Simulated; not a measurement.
## SrH3PbI: complex band structure

Wanted: the relaxed cell of SrH3PbI, its band edges and its decay constants. It is built by putting Pb for part of the Sr in the Sr2H3I structure of space group P-3m1, with the volume rescaled by atomic radii. The parent structure comes from the Materials Project.

Main program and level: unnamed code; PBEsol DFT, plane waves, PAW files, in the first sound run; inputs show where later runs differ.

Most raw output is cut from this account.

The structure was built from a prototype and need not be the compound's stable phase.

## Step 1: Set-up

It takes space group P3m1 (No. 156, trigonal). The conventional cell has a = 4.020 Å, b = 4.020 Å, c = 7.279 Å, α = 90.00°, β = 90.00°, γ = 120.00°. Sr has 7 H at 2.34 to 2.66 Å and 3 I at 3.30 Å nearest. Nearest to Pb lie 7 H at 2.34 to 2.66 Å and 3 I at 3.30 Å. Nearest to H lie 6 H at 2.54 Å and 3 Sr at 2.66 Å and 3 Pb at 2.66 Å. Nearest to H lie 3 Pb at 2.34 Å and 1 Sr at 2.34 Å. Nearest to H lie 3 Sr at 2.34 Å and 1 Pb at 2.34 Å. I has 3 Pb at 3.30 Å and 3 Sr at 3.30 Å nearest. It derives from Sr2H3I. Pb for part of the Sr in the Sr2H3I structure of space group P-3m1. Farther neighbours and most contacts between anions are not listed.

Coordinates:

```cif
data_structure
_symmetry_space_group_name_H-M 'P3m1'
_symmetry_Int_Tables_number 156
_cell_length_a 4.0200
_cell_length_b 4.0200
_cell_length_c 7.2794
_cell_angle_alpha 90.000
_cell_angle_beta 90.000
_cell_angle_gamma 120.000
_cell_volume 101.88
loop_
_atom_site_label
_atom_site_type_symbol
_atom_site_symmetry_multiplicity
_atom_site_Wyckoff_symbol
_atom_site_fract_x
_atom_site_fract_y
_atom_site_fract_z
_atom_site_occupancy
Sr1 Sr 1 c 0.66667 0.33333 0.67866 1
Pb1 Pb 1 b 0.33333 0.66667 0.32134 1
H1 H 1 a 0.00000 0.00000 0.50000 1
H2 H 1 c 0.66667 0.33333 0.35725 1
H3 H 1 b 0.33333 0.66667 0.64275 1
I1 I 1 a 0.00000 0.00000 0.00000 1
```

## Step 2: Cell and atoms at rest

The substituted atoms don't fit the parent's cell, so cell and atoms relax together. A small smearing keeps the run stable in case the gap closes on the way.

File input.yaml:

```yaml
crystal:
  lattice:
    - [4.0199856213, 0.0, 0.0]
    - [-2.0099928106, 3.4814096709, 0.0]
    - [0.0, 0.0, 7.2794033972]
  atoms:
    - { symbol: Sr, position: [0.6666666667, 0.3333333333, 0.67865529] }
    - { symbol: Pb, position: [0.3333333333, 0.6666666667, 0.32134471] }
    - { symbol: H, position: [0.0, 0.0, 0.5] }
    - { symbol: H, position: [0.6666666667, 0.3333333333, 0.3572515] }
    - { symbol: H, position: [0.3333333333, 0.6666666667, 0.6427485] }
    - { symbol: I, position: [0.0, 0.0, 0.0] }
kpoints:
  mp_grid: { grid: [6, 6, 4] }
scf:
  occupations: { method: gaussian, width: 0.03 }
hamiltonian:
  xc: pbesol
output:
  forces: true
  stress: true
relax:
  f_tol: 0.02
  max_steps: 60
  cell: {}
```

Command:

```sh
$ dft run input.yaml --threads 2 --pin off --max-ram 4096MiB --backend cpu --events-out ev --progress --plain --runs-dir out
```

The job ended after 18 s (2 threads of Arm Neoverse V2, shared host; peak memory 0.4 GiB; 36 s of CPU time).

Relaxation path:

| step | energy less that of the first step (eV) | largest force component (eV/Å) | pressure (GPa) | volume (Å³) |
| --- | --- | --- | --- | --- |
| 1 | 0.0000 | 0.4672 | 4.01 | 101.88 |
| 2 | -0.1274 | 0.2723 | -0.94 | 114.30 |
| 3 | -0.1430 | 0.4334 | -0.81 | 113.84 |
| 4 | -0.1582 | 0.2196 | 0.12 | 111.86 |
| 5 | -0.1633 | 0.0389 | 0.04 | 112.23 |
| 6 | -0.1639 | 0.0119 | -0.01 | 112.38 |
| 7* | -0.1685 | 0.0122 | 0.01 | 112.38 |

Relaxation steps marked * repeat the geometry before them on a plane-wave basis chosen anew for their cell, so energy and pressure can jump there.

Forces are held to the 6 operations that the run works with; a distortion that breaks them can't arise in this run.

| conventional cell, symmetrised | before | after | change |
| --- | --- | --- | --- |
| a (Å) | 4.020 | 4.163 | +3.6 % |
| b (Å) | 4.020 | 4.163 | +3.6 % |
| c (Å) | 7.279 | 7.487 | +2.9 % |
| volume (Å³/atom) | 16.98 | 18.73 | +10.3 % |

The atoms that moved most (Å, as changes of fractional coordinates times the final cell):

| atom | dx | dy | dz | length |
| --- | --- | --- | --- | --- |
| H5 | 0.000 | 0.000 | -0.149 | 0.149 |
| Pb2 | 0.000 | 0.000 | 0.107 | 0.107 |
| I6 | 0.000 | 0.000 | -0.101 | 0.101 |
| H3 | 0.000 | 0.000 | 0.072 | 0.072 |
| Sr1 | 0.000 | 0.000 | 0.037 | 0.037 |
| H4 | 0.000 | 0.000 | 0.034 | 0.034 |

Final coordinates:

```cif
data_structure
_symmetry_space_group_name_H-M 'P 1'
_symmetry_Int_Tables_number 1
_cell_length_a 4.1631
_cell_length_b 4.1631
_cell_length_c 7.4872
_cell_angle_alpha 90.000
_cell_angle_beta 90.000
_cell_angle_gamma 120.000
_cell_volume 112.38
loop_
_atom_site_label
_atom_site_type_symbol
_atom_site_fract_x
_atom_site_fract_y
_atom_site_fract_z
_atom_site_occupancy
Sr1 Sr 0.66667 0.33333 0.68356 1
Pb2 Pb 0.33333 0.66667 0.33569 1
H3 H 0.00000 0.00000 0.50968 1
H4 H 0.66667 0.33333 0.36178 1
H5 H 0.33333 0.66667 0.62279 1
I6 I 0.00000 0.00000 0.98649 1
```

This step gave:

```
free energy  : -22728.5924 eV
Fermi energy : 8.601 eV
pressure     : 0.01137 GPa
```

The largest force component on a free atom ends at 0.012 eV/Å.

## Step 3: Band edges

The energy window and the wavevectors of the next steps follow from the band edges, so these are searched first, off the mesh as well.

File input.yaml:

```yaml
crystal:
  lattice:
    - [4.1630908768, 0.0, 0.0]
    - [-2.0815454384, 3.6053424576, 0.0]
    - [0.0, 0.0, 7.4871620739]
  atoms:
    - { symbol: Sr, position: [0.6666666667, 0.3333333333, 0.6835608902] }
    - { symbol: Pb, position: [0.3333333333, 0.6666666667, 0.3356916322] }
    - { symbol: H, position: [0.0, 0.0, 0.509681666] }
    - { symbol: H, position: [0.6666666667, 0.3333333333, 0.361783955] }
    - { symbol: H, position: [0.3333333333, 0.6666666667, 0.622789415] }
    - { symbol: I, position: [0.0, 0.0, -0.0135075583] }
kpoints:
  mp_grid: { grid: [8, 8, 4] }
  band_path: { path: [VBM, CBM], npoints: 30 }
scf:
  occupations: { method: fixed }
hamiltonian:
  xc: pbesol
output:
  eigenvalues: true
  write_potential: true
  write_density: true
  volumetric_format: npy
  elf: true
```

It took 23 s on 2 threads; peak memory 0.39 GiB.

This step gave:

- free energy: -22728.5946 eV
- Fermi energy: 8.316 eV
- gap on the k-mesh: 0.5745 eV
- gap on path: 0.5745 eV, by band count; negative where bands overlap
- direct gap on path: 1.318 eV
- edge places on path: 0, 0.8714 1/A along the path

The electronic bands at the labelled points (eV, zero at the Fermi level (highest filled level under fixed occupations); v1 is the highest filled band, c1 the lowest empty one):

| point | v4 | v3 | v2 | v1 | c1 | c2 | c3 | c4 |
| --- | --- | --- | --- | --- | --- | --- | --- | --- |
| VBM | -2.26 | -2.26 | -1.09 | 0.00 | 1.41 | 1.98 | 1.98 | 3.31 |
| halfway | -3.17 | -2.58 | -2.54 | -1.41 | 1.18 | 1.31 | 3.36 | 3.85 |
| CBM | -3.75 | -3.54 | -2.85 | -2.07 | 0.57 | 2.01 | 2.89 | 4.40 |

Valence density in the ac plane at fractional y = 0.000, with atoms of H and I within 0.2 Å of it. It is the smooth field of the valence electrons, not physical close to the nuclei.

Ten steps, logarithmic in the rise over the least value, from '_' (0 e/Å³) to '@' (16 e/Å³), each cell a mean:
```
@@@@**--::..______..::==##@@
%%##==--....______..::--++##
====--::..__________..::--==
--::::..____________....::::
......________________......
____________________________
____________......__________
__________........__________
..__________......__________
::....__________________....
----..________________..::--
==--....______________..::==
--::..________________..::--
......______......______....
__________..........________
__________..::::....________
__________..........________
____________......__________
____________________________
......__________________....
--::::..____________....::::
====--::..__________..::--==
%%##==--..________..::--++##
@@@@**--::..______..::==##@@
```
Columns run along a (4.2 Å), rows up along c (7.5 Å). Atoms in or near the plane, at fractional coordinates: H at (0.00, 0.51), I at (0.00, 0.99).

ELF in the ac plane at fractional y = 0.000, with atoms of H and I within 0.2 Å of it. It is the smooth field of the valence electrons, not physical close to the nuclei.

Ten even steps from '0' (0.32 × 1e-1) to '9' (10.00 × 1e-1), each cell a mean:
```
32567510367632
23567510267653
55676300147765
66764100015676
66531000002466
33100000000123
10000011100001
21000011100012
76300001000146
99720000000389
99940000001699
99951000002799
99841011001599
99521111111279
65211122211135
11001222221001
00001222221000
00001122210000
22100111110012
66421000001356
66663100014676
56675200136766
34567400257653
32567510267632
```
Columns run along a (4.2 Å), rows up along c (7.5 Å). Atoms in or near the plane, at fractional coordinates: H at (0.00, 0.51), I at (0.00, 0.99).

Electrostatic potential energy in the ac plane at fractional y = 0.000, with atoms of H and I within 0.2 Å of it. With pseudopotentials it is smooth inside the atoms' cores, unlike the true potential.

Values in eV, 24 rows by 14 columns, each cell a mean:
```
 12  10  -9  -9   5  10  11  11  11   9   0 -11  -2  11
  4  -3 -12  -5   7  10  11  11  11   9   3  -8 -10   0
-12 -12  -6   3   8  10  10  10  10   9   7   1  -9 -12
 -2   0   5   7   9   9   9   9   9   9   9   7   3  -1
  7   8   9   9   9   8   7   7   8   8   9   9   8   8
 10  10  10   9   8   6   5   5   6   7   8   9  10  10
 11  11  10   9   7   5   4   3   4   6   8   9  10  11
 11  11  10   9   7   5   3   3   4   6   8   9  11  11
 11  11  10   9   8   6   4   4   5   7   8  10  11  11
  8   9  10  10   9   8   6   6   7   8   9  10  10   9
-10   1  10  10  10   9   8   8   8   9  10  10   8  -3
-13  -6   9  11  10   9   8   8   9   9  10  10   5 -10
 -7   2  10  11  10   9   8   8   8   9  10  11   8  -2
  8  10  11  10   9   8   6   6   7   8  10  11  11   9
 11  11  11  10   8   6   5   4   5   7   9  10  11  11
 12  11  11  10   8   6   4   3   4   6   8  10  11  11
 11  11  11  10   8   6   4   4   5   7   9  10  11  11
 11  11  11  10   9   7   6   6   7   8   9  10  11  11
 10  11  10  10  10   9   8   8   8   9  10  10  11  11
  8   8   9  10  10  10  10  10  10  10  10  10   9   8
 -2   0   5   8  10  11  11  11  11  11   9   7   3  -1
-12 -11  -5   3   9  11  11  11  11  10   7   1  -9 -12
  3  -3 -11  -5   7  10  11  12  11  10   3  -8 -10  -1
 12  10  -9  -9   5  10  11  12  11   9   0 -11  -2  11
```
Columns run along a (4.2 Å; values clipped at the 3rd and 97th percentile), rows up along c (7.5 Å). Atoms in or near the plane, at fractional coordinates: H at (0.00, 0.51), I at (0.00, 0.99).

The searched edges give 0.574 eV, as on the mesh.

## Step 4: Decaying states in the gap, plane (100), k-mesh 6×4×6

This step: PBEsol DFT, plane waves, PAW files; complex bands by layer matching along the plane's normal.

The same crystal is laid in a cell whose first two vectors span the (100) plane (indices of the standard conventional cell, whose axes can be ordered otherwise than in the bulk input). At fixed energy and wavevector in the plane the solver finds all kz, real and complex. A few wavevectors are listed, (0, 0) and (-0.5, 0) in units of the plane's reciprocal vectors; the slowest state needn't be among them.

File input.yaml:

```yaml
crystal:
  lattice:
    - [4.163090877, 0.0, 0.0]
    - [0.0, 7.487162074, 0.0]
    - [2.081545438, 0.0, 3.605342458]
  atoms:
    - { symbol: Sr, position: [0.6666666667, 0.6835608902, 0.6666666667] }
    - { symbol: Pb, position: [0.3333333333, 0.3356916322, 0.3333333333] }
    - { symbol: H, position: [0.0, 0.509681666, 0.0] }
    - { symbol: H, position: [0.6666666667, 0.361783955, 0.6666666667] }
    - { symbol: H, position: [0.3333333333, 0.622789415, 0.3333333333] }
    - { symbol: I, position: [0.0, 0.9864924417, 0.0] }
kpoints:
  mp_grid: { grid: [6, 4, 6] }
scf:
  occupations: { method: fixed }
hamiltonian:
  xc: pbesol
output:
  eigenvalues: true
  transmission:
    leads: [[0, 0]]
    kpoints: [[0.0, 0.0], [-0.5, 0.0]]
    e_range: [-1.0, 1.57]
    de: 0.05
```

The job ended after 52 s (2 threads; peak memory 0.74 GiB; 85 s of CPU time).

This step gave:

```yaml
free_energy: -22728.5924 eV
gap_on_the_k_mesh: 0.5727 eV
level_to_which_the_leads_are_filled: 0.2863 eV from the Fermi level
decay_constant_at_the_filling_level_zone_centre: 0.1412 Å⁻¹
decay_constant_at_the_filling_level_slowest_listed_point: 0.1371 Å⁻¹
```

K parallel (0, 0); values up to 1.5 1/Å, a degenerate pair printed once or twice; energies at which all values exceed this have no row. The Im kz of the slowest decaying states by energy, zero at the highest filled level on the SCF mesh:

| energy (eV) | decay 1 (Å⁻¹) | decay 2 (Å⁻¹) | decay 3 (Å⁻¹) | decay 4 (Å⁻¹) |
| --- | --- | --- | --- | --- |
| -1.00 | 0.0980 | 0.193 | 0.491 | 0.561 |
| -0.90 | 0.166 | 0.490 | 0.575 | 0.577 |
| -0.80 | 0.180 | 0.488 | 0.572 | 0.588 |
| -0.70 | 0.192 | 0.486 | 0.566 | 0.571 |
| -0.60 | 0.201 | 0.484 | 0.550 | 0.559 |
| -0.50 | 0.209 | 0.482 | 0.528 | 0.552 |
| -0.40 | 0.215 | 0.479 | 0.504 | 0.543 |
| -0.30 | 0.220 | 0.477 | 0.479 | 0.535 |
| -0.20 | 0.224 | 0.453 | 0.474 | 0.525 |
| -0.10 | 0.227 | 0.424 | 0.471 | 0.515 |
| 0.00 | 0.00905 | 0.228 | 0.393 | 0.467 |
| 0.10 | 0.0840 | 0.228 | 0.358 | 0.464 |
| 0.20 | 0.117 | 0.225 | 0.320 | 0.460 |
| 0.35 | 0.152 | 0.218 | 0.249 | 0.453 |
| 0.45 | 0.169 | 0.186 | 0.210 | 0.449 |
| 0.55 | 0.0801 | 0.184 | 0.198 | 0.444 |
| 0.65 | 0.181 | 0.197 | 0.439 | 0.440 |
| 0.75 | 0.160 | 0.208 | 0.433 | 0.434 |
| 0.85 | 0.130 | 0.217 | 0.427 | 0.429 |
| 0.95 | 0.0860 | 0.225 | 0.421 | 0.423 |
| 1.05 | 0.232 | 0.415 | 0.417 | 0.575 |
| 1.15 | 0.238 | 0.409 | 0.411 | 0.566 |
| 1.25 | 0.243 | 0.403 | 0.404 | 0.556 |
| 1.35 | 0.247 | 0.397 | 0.397 | 0.546 |
| 1.45 | 0.0303 | 0.251 | 0.390 | 0.390 |
| 1.55 | 0.0478 | 0.254 | 0.383 | 0.384 |

K parallel (0, 0). The Re kz of states that move upwards by energy, zero at the highest filled level on the SCF mesh:

| energy (eV) | channel 1 (Å⁻¹) | channel 2 (Å⁻¹) | channel 3 (Å⁻¹) |
| --- | --- | --- | --- |
| -1.00 | -0.326 | - | - |
| -0.90 | -0.302 | - | - |
| -0.75 | -0.266 | - | - |
| -0.65 | -0.243 | - | - |
| -0.50 | -0.206 | - | - |
| -0.40 | -0.181 | - | - |
| -0.25 | -0.139 | - | - |
| -0.15 | -0.106 | - | - |
| -0.05 | -0.0596 | - | - |
| 0.00 | - | - | - |
| 0.10 | - | - | - |
| 0.20 | - | - | - |
| 0.35 | - | - | - |
| 0.45 | - | - | - |
| 0.60 | -0.783 | - | - |
| 0.70 | -0.679 | - | - |
| 0.80 | -0.613 | - | - |
| 0.95 | -0.535 | - | - |
| 1.05 | -0.490 | -0.168 | 0.281 |
| 1.20 | -0.428 | -0.0924 | 0.384 |
| 1.30 | -0.389 | -0.0575 | 0.433 |
| 1.45 | -0.331 | 0.499 | - |
| 1.55 | -0.292 | 0.542 | - |

K parallel (-0.5, 0); values up to 1.5 1/Å, a degenerate pair printed once or twice; energies at which all values exceed this have no row. The Im kz of the slowest decaying states by energy, zero at the highest filled level on the SCF mesh:

| energy (eV) | decay 1 (Å⁻¹) | decay 2 (Å⁻¹) | decay 3 (Å⁻¹) | decay 4 (Å⁻¹) |
| --- | --- | --- | --- | --- |
| -1.000 | 0.246 | 0.257 | 0.479 | 0.925 |
| -0.800 | 0.242 | 0.267 | 0.484 | 0.901 |
| -0.600 | 0.235 | 0.274 | 0.487 | 0.877 |
| -0.400 | 0.224 | 0.279 | 0.489 | 0.852 |
| -0.200 | 0.208 | 0.280 | 0.490 | 0.827 |
| 0.000 | 0.187 | 0.280 | 0.489 | 0.801 |
| 0.200 | 0.157 | 0.277 | 0.488 | 0.773 |
| 0.400 | 0.111 | 0.272 | 0.486 | 0.745 |
| 0.600 | 0.265 | 0.483 | 0.716 | 0.941 |
| 0.800 | 0.256 | 0.480 | 0.685 | 0.926 |
| 1.000 | 0.244 | 0.476 | 0.653 | 0.910 |
| 1.200 | 0.228 | 0.472 | 0.619 | 0.875 |
| 1.400 | 0.208 | 0.468 | 0.583 | 0.837 |

At the listed wavevectors the last open channel is at -0.05 eV and the next at +0.60 eV on the grid. At +0.30 eV, the grid energy nearest the filling level (the middle of the gap on the SCF mesh), the slowest state at the listed wavevectors decays with κ = 0.137 Å⁻¹, its amplitude falling by e over 7.3 Å. Through 1 nm of this crystal that state's transmission falls by exp(−2 × 0.137 Å⁻¹ × 10 Å) = 0.064.

## Step 5: Complex bands, plane (101), k-mesh 8×8×8

The same for the (101) plane, at (0, 0) and (-0.5, 0), to see how the decay depends on direction.

File input.yaml:

```yaml
crystal:
  lattice:
    - [8.566733425, 0.0, 0.0]
    - [1.011548089, 4.038328381, 0.0]
    - [2.023096178, 1.639094974, 3.248349607]
  atoms:
    - { symbol: Sr, position: [0.3164391098, 0.6666666667, 0.3502275569] }
    - { symbol: Pb, position: [0.6643083678, 0.3333333333, 0.6690249655] }
    - { symbol: H, position: [0.490318334, 0.0, 0.509681666] }
    - { symbol: H, position: [0.638216045, 0.6666666667, 0.0284506217] }
    - { symbol: H, position: [0.377210585, 0.3333333333, 0.9561227483] }
    - { symbol: I, position: [0.0135075583, 0.0, 0.9864924417] }
kpoints:
  mp_grid: { grid: [8, 8, 8] }
scf:
  occupations: { method: fixed }
hamiltonian:
  xc: pbesol
output:
  eigenvalues: true
  transmission:
    leads: [[0, 0]]
    kpoints: [[0.0, 0.0], [-0.5, 0.0]]
    e_range: [-1.0, 1.57]
    de: 0.06
```

The job ended after 59 s (2 threads; peak memory 0.79 GiB).

This step gave:

* free energy: -22728.5947 eV
* gap on the k-mesh: 0.5745 eV
* level to which the leads are filled: 0.2872 eV from the Fermi level
* decay constant at the filling level, zone centre: 0.1481 Å⁻¹
* decay constant at the filling level, slowest listed point: 0.1481 Å⁻¹

(Part 1 of 2 ends here.)

[Logs are printed without paths, hosts, clocks, repeated set-up lines and the standing remarks that a program may print on its own settings, such as how far it seeks lower states.]

[Hosts, paths, dates, database ids (printed as entryN), source tags and the programs' standing remarks are cut or masked in the printed files.]
